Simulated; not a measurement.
**F-SnSn-F chair monolayer in a perpendicular field**

Wanted: the out-of-plane response of the F-SnSn-F chair monolayer. A positive field points along +c.

Main program and level: unnamed code; plane-wave DFT, PBE-D3(BJ), built-in PAW.

## (1) The starting structure

The cell holds 4 atoms: 2 F and 2 Sn. Cell: a = 4.587 Å, b = 4.587 Å, c = 40.647 Å, α = 90.0°, β = 90.0°, γ = 120.0°. Vacuum lies along c.

## (2) Relaxing the slab

The starting cell is a guess, so the in-plane lattice and the atoms are relaxed first, with the slab cut off from its images along the normal.

input.yaml reads:

```yaml
crystal:
  lattice:
    - [4.587, 0.0, 0.0]
    - [-2.2935, 3.9724585272, 0.0]
    - [0.0, 0.0, 40.6466666668]
  atoms:
    - { symbol: F, position: [0.6666666667, 0.3333333333, 0.440380515] }
    - { symbol: Sn, position: [0.6666666667, 0.3333333333, 0.4886009513] }
    - { symbol: Sn, position: [0.3333333333, 0.6666666667, 0.5113990487] }
    - { symbol: F, position: [0.3333333333, 0.6666666667, 0.559619485] }
  periodic: [true, true, false]
kpoints:
  mp_grid: { grid: [12, 12, 1] }
hamiltonian:
  xc: pbe
  dispersion: d3bj
scf:
  occupations: { method: fermi_dirac, width: 0.05 }
  convergence: { dr2_threshold: 1.0e-09 }
relax:
  f_tol: 0.004
  max_steps: 90
  cell: {}
output:
  write_potential: true
  write_density: true
  volumetric_format: npy
```

On the command line:

```bash
$ dft run input.yaml --threads 2 --pin off --max-ram 3072MiB --backend cpu --events-out ev --progress --plain --runs-dir out
```

Numbers of over 12 decimals in the logs are rounded to 6 here.

Output:

```text
Warning: relax.cell: scf.convergence.dr2_threshold = 1e-9 eV is looser than the 1.8146884511e-10 eV advised for a relaxation that steers and ends on the stress (1e-10 eV for each atom of the cell: 4, times the square of relax.cell.stress_2d_tol = 0.05 N/m over 14.8 Å (the atoms' height at the walk's start and 5 Å past either face), 3.368e-2 GPa, over a crystal's default 0.05). What an SCF threshold leaves in a stress goes as its square root, and in the free energy as the threshold itself, and one threshold admits the most on a small cell: [figures from the program's tests cut] Set scf.convergence.dr2_threshold to 1.8146884511e-10 eV or tighter. [rest of the remark cut]
Engine: dft, x86_64-unknown-linux-gnu
Pseudopotentials: kind: paw
Pseudopotential: F, paw, valence charge 7, recommended cutoff 420 eV (normal), F.paw
Pseudopotential: Sn, paw, valence charge 14, recommended cutoff 420 eV (normal), Sn.paw
Functional definition: PBE
  parameter kappa = 0.804
  parameter beta = 0.066725
  exchange = pbe_x(kappa = kappa, mu = beta*pi^2/3)
  correlation = pbe_c(beta = beta)
Crystal: 4 atoms, lattice volume = 740.650 Å³
Basis set: ecut = 420 eV, 14625 PW (Γ), exchange–correlation on 64×64×576 points (8 copies of the dense FFT grid, shifted against one another)
Bands: 26, of which v1, the nominal top of the filled ones, is band 21 counted from 1 (20 counted from 0)
Symmetry: 12 space group operations
Space group: P-3m1 (ITA 164), of the structure as read, at distance tolerance 9.0e-5 Å
k-points: 19 of 144
Non-local potential: F, projectors of the file, l = 0: 2, l = 1: 2, l = 2: 1
Non-local potential: Sn, projectors of the file, l = 0: 2, l = 1: 2, l = 2: 2, l = 3: 2
PAW form: soft (Blöchl's): semilocal exchange-correlation on the pseudo side does not see the compensation charge
PAW one-centre angular grid: F, 110 points (default); XC on 64 Gauss nodes
PAW one-centre angular grid: Sn, 590 points (default); XC on 64 Gauss nodes
Initial density: superposition of atomic densities (neutral atoms: chi_scale 0, normalization atom), corrected by the library's trained network
Initial wavefunctions: pseudopotential atomic-orbital guess
Functional: x = pbe(κ = 0.804, μ = 0.219515), c = pbe(β = 0.066725)
SCF iter   1: F=—  HF=-13665.019968 eV  |F-HF|=—  |Δ(HF+E_count)|=         —  Δρ=2.79e-3  dr2=1.09e-1  ethr=1.77e-3  ⟨swp⟩=15.6  Hψ=3906  notcnv=0
preconditioner: auto → Resta (q_TF=auto, 1.691 Å⁻¹)  ε∞=1.5  [insulator: Δε(μ)=0.255 eV  Ē_g=8.038 eV  σ=0.050 eV  W_gap=0.84  n_scr=62 (ndim 8)  ℏωp=5.8 eV  f_vac=0.841  D(μ)=0.06/eV (n_scr^D=0)  ε∞_Penn≈1.5  vacuum switching on, ρ_ref=4.7e-3 e/Å³]
SCF iter   2: F=—  HF=-13664.998691 eV  |F-HF|=—  |Δ(HF+E_count)|=   2.13e-2  Δρ=2.81e-3  dr2=4.12e-2  ethr=2.60e-4  ⟨swp⟩=4.8  Hψ=1389  notcnv=0  defer=8
preconditioner: auto → LDOS  [insulator: Δε(μ)=0.168 eV  Ē_g=8.292 eV  σ=0.050 eV  W_gap=0.66  n_scr=62 (ndim 8)  ℏωp=5.8 eV  f_vac=0.842  D(μ)=0.11/eV (n_scr^D=2)  ε∞_Penn≈1.5  β→1.0]
SCF iter   3: F=—  HF=-13664.990409 eV  |F-HF|=—  |Δ(HF+E_count)|=   8.28e-3  Δρ=1.29e-3  dr2=7.49e-3  ethr=9.81e-5  ⟨swp⟩=2.8  Hψ=1049  notcnv=0  defer=8
SCF iter   4: F=—  HF=-13664.988756 eV  |F-HF|=—  |Δ(HF+E_count)|=   1.65e-3  Δρ=2.25e-4  dr2=3.07e-4  ethr=1.78e-5  ⟨swp⟩=3.3  Hψ=980  notcnv=0  defer=8
SCF iter   5: F=—  HF=-13664.988730 eV  |F-HF|=—  |Δ(HF+E_count)|=   2.66e-5  Δρ=7.72e-5  dr2=2.72e-5  ethr=7.32e-7  ⟨swp⟩=3.0  Hψ=986  notcnv=0  defer=8
SCF iter   6: F=—  HF=-13664.988729 eV  |F-HF|=—  |Δ(HF+E_count)|=   9.64e-7  Δρ=8.87e-6  dr2=3.12e-7  ethr=6.48e-8  ⟨swp⟩=2.9  Hψ=1003  notcnv=0  defer=8
SCF iter   7: F=—  HF=-13664.988856 eV  |F-HF|=—  |Δ(HF+E_count)|=   1.27e-4  Δρ=2.00e-6  dr2=1.89e-8  ethr=7.43e-10  ⟨swp⟩=3.6  Hψ=1145  notcnv=0  defer=8
SCF iter   8: F=-13664.988856 eV  HF=-13664.988856 eV  |F-HF|=4.45e-9  |Δ(HF+E_count)|=   1.75e-8  Δρ=3.39e-7  dr2=4.04e-10  ethr=2.38e-12  ⟨swp⟩=11.5  Hψ=5063  notcnv=0
SCF 1 converged in 8 iterations: F = -13664.988856 eV  dr2 = 4.04e-10
  greatest PAW one-centre occupation: 0.992 electrons in one spin orbital (limit 2), on the Sn atom at site 2 (counted from 0), in its partial waves of l = 2
relax step   1: F+E_penalty+E_count = -13664.98885580 eV  Δ(F+E_penalty+E_count) = +0.000e0 eV  max|allowed force component| = 2.596e-1 eV/Å  Δτ_max = 0.0000 Å  P = +2.408 N/m  Ω = 740.650 Å³  fix = [c, alpha, beta]  reactions: c +0.000 N/m  (8 SCF iters, accepted)
Crystal: 4 atoms, lattice volume = 774.203 Å³
Basis set: ecut = 420 eV, 15117 PW (Γ), exchange–correlation on 64×64×576 points (8 copies of the dense FFT grid, shifted against one another)
Initial density: handed on by an earlier stage of this run
Initial wavefunctions: those handed on with the density
iter 1 solved again at ethr=9.60e-4 eV; its pass at ethr=3.10e-3 eV (dr2=4.03e-1 eV) is discarded
SCF iter   1: F=—  HF=-13665.219016 eV  |F-HF|=—  |Δ(HF+E_count)|=         —  Δρ=1.21e-2  dr2=4.01e-1  ethr=9.60e-4  ⟨swp⟩=2.0  Hψ=4166  notcnv=0
preconditioner: auto → LDOS  [insulator: Δε(μ)=0.829 eV  Ē_g=17.351 eV  σ=0.050 eV  W_gap=0.74  n_scr=74 (ndim 8)  ℏωp=8.2 eV  f_vac=0.855  D(μ)=0.22/eV (n_scr^D=2)  ε∞_Penn≈1.2  β→1.0]
SCF iter   2: F=—  HF=-13665.283429 eV  |F-HF|=—  |Δ(HF+E_count)|=   6.44e-2  Δρ=1.08e-2  dr2=6.09e-1  ethr=9.54e-4  ⟨swp⟩=4.4  Hψ=1183  notcnv=0
SCF iter   3: F=—  HF=-13665.142734 eV  |F-HF|=—  |Δ(HF+E_count)|=   1.41e-1  Δρ=3.80e-3  dr2=7.20e-2  ethr=9.54e-4  ⟨swp⟩=3.9  Hψ=1349  notcnv=0  defer=13
SCF iter   4: F=—  HF=-13665.125207 eV  |F-HF|=—  |Δ(HF+E_count)|=   1.75e-2  Δρ=5.40e-4  dr2=1.37e-3  ethr=1.71e-4  ⟨swp⟩=3.1  Hψ=1069  notcnv=0  defer=13
SCF iter   5: F=—  HF=-13665.124965 eV  |F-HF|=—  |Δ(HF+E_count)|=   2.43e-4  Δρ=1.05e-4  dr2=3.79e-5  ethr=3.26e-6  ⟨swp⟩=3.4  Hψ=1100  notcnv=0  defer=13
SCF iter   6: F=—  HF=-13665.124709 eV  |F-HF|=—  |Δ(HF+E_count)|=   2.56e-4  Δρ=1.56e-5  dr2=1.09e-6  ethr=9.02e-8  ⟨swp⟩=3.1  Hψ=1025  notcnv=0  defer=13
SCF iter   7: F=—  HF=-13665.124834 eV  |F-HF|=—  |Δ(HF+E_count)|=   1.25e-4  Δρ=3.67e-6  dr2=7.80e-8  ethr=2.60e-9  ⟨swp⟩=3.2  Hψ=1057  notcnv=0  defer=13
SCF iter   8: F=—  HF=-13665.124834 eV  |F-HF|=—  |Δ(HF+E_count)|=   1.18e-7  Δρ=8.70e-7  dr2=2.79e-9  ethr=1.86e-10  ⟨swp⟩=3.1  Hψ=1061  notcnv=0  defer=13
SCF iter   9: F=-13665.124834 eV  HF=-13665.124834 eV  |F-HF|=2.48e-9  |Δ(HF+E_count)|=   6.39e-8  Δρ=1.45e-7  dr2=1.16e-10  ethr=2.38e-12  ⟨swp⟩=13.1  Hψ=4079  notcnv=0
SCF 2 converged in 9 iterations: F = -13665.124834 eV  dr2 = 1.16e-10
[...]
[... from here on, the SCF cycles and remarks between the steps are left out ...]
relax step   4: F+E_penalty+E_count = -13665.23276604 eV  Δ(F+E_penalty+E_count) = -1.165e-2 eV  max|allowed force component| = 2.142e-2 eV/Å  Δτ_max = 0.0130 Å  P = +0.096 N/m  Ω = 836.748 Å³  energy of the carried Pulay correction = -2.363e-2 eV  fix = [c, alpha, beta]  reactions: c +0.000 N/m  (7 SCF iters, accepted)
relax step   5: F+E_penalty+E_count = -13665.23246344 eV  Δ(F+E_penalty+E_count) = +3.026e-4 eV  max|allowed force component| = 4.204e-3 eV/Å  Δτ_max = 0.0035 Å  P = +0.004 N/m  Ω = 839.294 Å³  energy of the carried Pulay correction = -2.421e-2 eV  fix = [c, alpha, beta]  reactions: c +0.000 N/m  (6 SCF iters, accepted)
relax step   6: F+E_penalty+E_count = -13665.23243225 eV  Δ(F+E_penalty+E_count) = +3.119e-5 eV  max|allowed force component| = 1.595e-3 eV/Å  Δτ_max = 0.0002 Å  P = -0.000 N/m  Ω = 839.434 Å³  energy of the carried Pulay correction = -2.425e-2 eV  fix = [c, alpha, beta]  reactions: c -0.000 N/m  (5 SCF iters, accepted)
relax step   7: F+E_penalty+E_count = -13665.29226701 eV  Δ(F+E_penalty+E_count) = -5.983e-2 eV  max|allowed force component| = 8.211e-4 eV/Å  Δτ_max = 0.0000 Å  P = +0.556 N/m  Ω = 839.434 Å³  fix = [c, alpha, beta]  reactions: c +0.000 N/m  stress off target by 5.56e-1 N/m on what of the cell is left free  SCF on the basis re-selected at this cell (its energy is not comparable with the rows above)  (7 SCF iters)
relax step   8: F+E_penalty+E_count = -13665.29831386 eV  Δ(F+E_penalty+E_count) = -6.047e-3 eV  max|allowed force component| = 6.255e-3 eV/Å  Δτ_max = 0.0124 Å  P = +0.207 N/m  Ω = 857.725 Å³  energy of the carried Pulay correction = -4.535e-3 eV  fix = [c, alpha, beta]  reactions: c +0.000 N/m  (7 SCF iters, accepted)
relax step   9: F+E_penalty+E_count = -13665.29277896 eV  Δ(F+E_penalty+E_count) = +5.535e-3 eV  max|allowed force component| = 9.215e-3 eV/Å  Δτ_max = 0.0122 Å  P = -0.148 N/m  Ω = 878.669 Å³  energy of the carried Pulay correction = -1.081e-2 eV  fix = [c, alpha, beta]  reactions: c -0.000 N/m  (8 SCF iters, accepted)
relax step  10: F+E_penalty+E_count = -13665.29669987 eV  Δ(F+E_penalty+E_count) = -3.921e-3 eV  max|allowed force component| = 1.349e-3 eV/Å  Δτ_max = 0.0062 Å  P = -0.006 N/m  Ω = 869.700 Å³  energy of the carried Pulay correction = -7.972e-3 eV  fix = [c, alpha, beta]  reactions: c -0.000 N/m  (8 SCF iters, accepted)
iter 1 solved again at ethr=2.96e-7 eV; its pass at ethr=3.10e-3 eV (dr2=1.24e-4 eV) is discarded
SCF iter   1: F=—  HF=-13665.305059 eV  |F-HF|=—  |Δ(HF+E_count)|=         —  Δρ=1.10e-4  dr2=1.63e-5  ethr=2.96e-7  ⟨swp⟩=5.1  Hψ=5783  notcnv=0
preconditioner: auto → LDOS  [insulator: Δε(μ)=0.509 eV  Ē_g=7.920 eV  σ=0.050 eV  W_gap=0.71  n_scr=74 (ndim 8)  ℏωp=5.3 eV  f_vac=0.856  D(μ)=0.22/eV (n_scr^D=2)  ε∞_Penn≈1.5  β→1.0]
SCF iter   2: F=—  HF=-13665.305419 eV  |F-HF|=—  |Δ(HF+E_count)|=   3.60e-4  Δρ=9.29e-5  dr2=4.61e-5  ethr=3.88e-8  ⟨swp⟩=3.0  Hψ=1040  notcnv=0
SCF iter   3: F=—  HF=-13665.305413 eV  |F-HF|=—  |Δ(HF+E_count)|=   6.57e-6  Δρ=3.77e-5  dr2=9.47e-6  ethr=3.88e-8  ⟨swp⟩=3.2  Hψ=1017  notcnv=0
SCF iter   4: F=—  HF=-13665.305410 eV  |F-HF|=—  |Δ(HF+E_count)|=   2.78e-6  Δρ=7.59e-6  dr2=3.75e-7  ethr=2.25e-8  ⟨swp⟩=3.0  Hψ=817  notcnv=0
SCF iter   5: F=—  HF=-13665.305421 eV  |F-HF|=—  |Δ(HF+E_count)|=   1.14e-5  Δρ=2.62e-6  dr2=3.64e-8  ethr=8.93e-10  ⟨swp⟩=2.7  Hψ=900  notcnv=0
SCF iter   6: F=—  HF=-13665.305421 eV  |F-HF|=—  |Δ(HF+E_count)|=   1.92e-8  Δρ=5.04e-7  dr2=1.18e-9  ethr=8.66e-11  ⟨swp⟩=2.9  Hψ=927  notcnv=0
SCF iter   7: F=-13665.305421 eV  HF=-13665.305421 eV  |F-HF|=1.08e-9  |Δ(HF+E_count)|=  5.75e-10  Δρ=7.68e-8  dr2=4.25e-11  ethr=2.38e-12  ⟨swp⟩=16.6  Hψ=4218  notcnv=0
SCF 11 converged in 7 iterations: F = -13665.305421 eV  dr2 = 4.25e-11
relax step  11: F+E_penalty+E_count = -13665.30542122 eV  Δ(F+E_penalty+E_count) = -8.721e-3 eV  max|allowed force component| = 1.734e-3 eV/Å  Δτ_max = 0.0000 Å  P = +0.028 N/m  Ω = 869.700 Å³  fix = [c, alpha, beta]  reactions: c +0.000 N/m  stress off target by 2.75e-2 N/m on what of the cell is left free  SCF on the basis re-selected at this cell (its energy is not comparable with the rows above)  (7 SCF iters)
basis re-selected at this cell: Δ(F+E_penalty+E_count) = -8.721e-3 eV, ΔP = +0.033 N/m vs the last step (what re-selecting the basis moved, of the pressure what is left beyond the Pulay correction that the steps carried, after the strain that the cell walked since its last selection, with what the two solves' SCF thresholds leave and, on support functions, any second-order correction that the steps lacked; it is no m [...]
WARN: The output density's exchange-correlation potential varies sharply where the density is thin. Do not read a vacuum level from v_tot or v_xc, or from such a field of the output density. On a cell that repeats whose density bears no net charge and no dipole along the vacuum's axis use v_es (v_loc + v_h of the components); under efield.dipole_correction with no amplitude use v_es + v_field, which holds any externa [...]
SCF converged after 7 iterations
Free energy (F): -13665.305421 eV
Harris-Foulkes:  -13665.305421 eV  (|F-HF|=1.08e-9)
Internal energy: -13665.303442 eV  (E = F + TS)
E sigma→0 (E₀):  -13665.304432 eV
Entropy (-TS):   -0.001979 eV (-0.495 meV/atom)
Fermi energy:    -6.887075 eV
--- Per-component energies (eV) ---
  E_band       = -873.585597
  E_kinetic    = 783.221143
  E_local      = -68372.562130  (includes V_loc(G=0)·N_el)
  E_nonlocal   = 82.907743
  E_hartree    = 33936.327405
  E_xc         = -921.564499
  E_vxc        = -392.505587  (∫ρ·V_xc dr)
  E_paw        = -8676.520415  (= ΣΔE_a)
  E_vpaw       = -847.305923  (= ΣTr[D̂ρ^β])
  E_aug_tail   = 0.004090  (compensation charges beyond the density's cutoff)
  E_ewald      = 29503.196791
  E_disp       = -0.313570  (pairwise vdW)
  E_smearing   = -0.001979  (= −TS)
  E_closure    = 0.000000  (closes the sum)
  Σ components = -13665.305421   (vs F -13665.305421, Δ=0.00e0)
--- Forces (eV/Å), atoms counted from 1 ---
  atom   1  F      0.00000000     0.00000000     0.00173411
  atom   2  Sn    -0.00000000     0.00000000     0.00030047
  atom   3  Sn    -0.00000000    -0.00000000    -0.00030047
  atom   4  F      0.00000000    -0.00000000    -0.00173411
  max |Σ_I F_I| component: 1.62e-17 eV/Å
--- 2D stress c σ (N/m, compression-positive) ---
        0.027547      -0.000000       0.000000
       -0.000000       0.027547       0.000000
        0.000000       0.000000       0.000000
  P = ½ c Tr σ = 0.0275 N/m
--- Band table (eV; the first three rows and the last of 19) ---
  k-point 0: bands = [... 17 lower, -10.2214, -10.2214, -7.6524, -6.9327, -6.9327, -5.0926, -3.5426, -3.5426, ... 1 higher]
  k-point 1: bands = [... 17 lower, -10.2205, -10.2128, -8.1614, -7.0183, -6.4239, -5.0290, -3.5615, -3.3489, ... 1 higher]
  k-point 2: bands = [... 17 lower, -10.2188, -10.1906, -8.8045, -7.2194, -5.8519, -4.8604, -3.4171, -2.8279, ... 1 higher]
  k-point 18: bands = [... 17 lower, -10.2454, -9.9488, -9.9488, -8.5161, -3.1521, -3.1521, -2.7245, -2.7245, ... 1 higher]
  the weakly bound empty levels are not read free of the cell's end (no_gap_told)
--- Relaxed structure (9 steps of the walk, 9 accepted, 2 SCFs on fresh bases) ---
  F+E_penalty+E_count = -13665.30542122 eV   max|allowed force component| = 1.734e-3 eV/Å   (the final SCF, on the basis selected at the relaxed cell)
  cell:  # Å, volume = 869.7001 Å³
    - [4.970579, 0, 0]
    - [-2.485289, 4.304648, 0]
    - [0, 0, 40.6466666668]
  atoms:
    - { symbol: F, position: [0.666667, 0.333333, 0.445072] }
    - { symbol: Sn, position: [0.666667, 0.333333, 0.493339] }
    - { symbol: Sn, position: [0.333333, 0.666667, 0.506661] }
    - { symbol: F, position: [0.333333, 0.666667, 0.554928] }
```

The job ended after 2.9 min (2 threads of Intel Xeon Platinum 8488C (Sapphire Rapids), shared host; peak memory 1.1 GiB; 5.5 min of CPU time).

Relaxation path:

```tsv
step	energy less that of the first step (eV)	largest force component (eV/Å)	volume (Å³)
1	0.0000	0.2596	740.65
2	-0.1360	0.2448	774.20
3	-0.2323	0.0883	816.19
4	-0.2439	0.0214	836.75
5	-0.2436	0.0042	839.29
6	-0.2436	0.0016	839.43
7*	-0.3034	0.0008	839.43
8	-0.3095	0.0063	857.73
9	-0.3039	0.0092	878.67
10	-0.3078	0.0013	869.70
11*	-0.3166	0.0017	869.70
```

Relaxation steps marked * repeat the geometry before them on a plane-wave basis chosen anew for their cell, so energy and pressure can jump there.

The run keeps the 12 symmetry operations that it works with, so distortions that break them were not tested.

```tsv
cell as run	before	after	change
a (Å)	4.587	4.971	+8.4 %
b (Å)	4.587	4.971	+8.4 %
```

The atoms that moved most (Å, along periodic axes as changes of fractional coordinates times the final cell, across vacuum about the mean position):

```tsv
atom	dx	dy	dz	length
Sn3	0.000	0.000	-0.193	0.193
Sn2	0.000	0.000	0.193	0.193
F1	0.000	0.000	0.191	0.191
F4	0.000	0.000	-0.191	0.191
```

The relaxed structure:

```xyz
4
Lattice="4.9706 0.0000 0.0000 -2.4853 4.3046 0.0000 0.0000 0.0000 40.6467" Properties=species:S:1:pos:R:3
F     2.4853    1.4349   18.0907
Sn    2.4853    1.4349   20.0526
Sn    0.0000    2.8698   20.5941
F     0.0000    2.8698   22.5560
```

Numbers from this step:

| Item | Value |
| --- | --- |
| energy at zero smearing | -13665.3044 eV |

The lattice constant a goes from 4.587 to 4.971 Å.

(Continued in part 2 of 2.)

[Logs are printed without paths, hosts, clocks, repeated set-up lines and the standing remarks that a program may print on its own settings, such as how far it seeks lower states.]

[Hosts, paths, dates, database ids (printed as entryN), source tags and the programs' standing remarks are cut or masked in the printed files.]

[Maps of the electrostatic potential energy from the program leave out the sawtooth potential of an applied field or a dipole correction, so their vacuum need not be flat; planar profiles and work functions include it.]
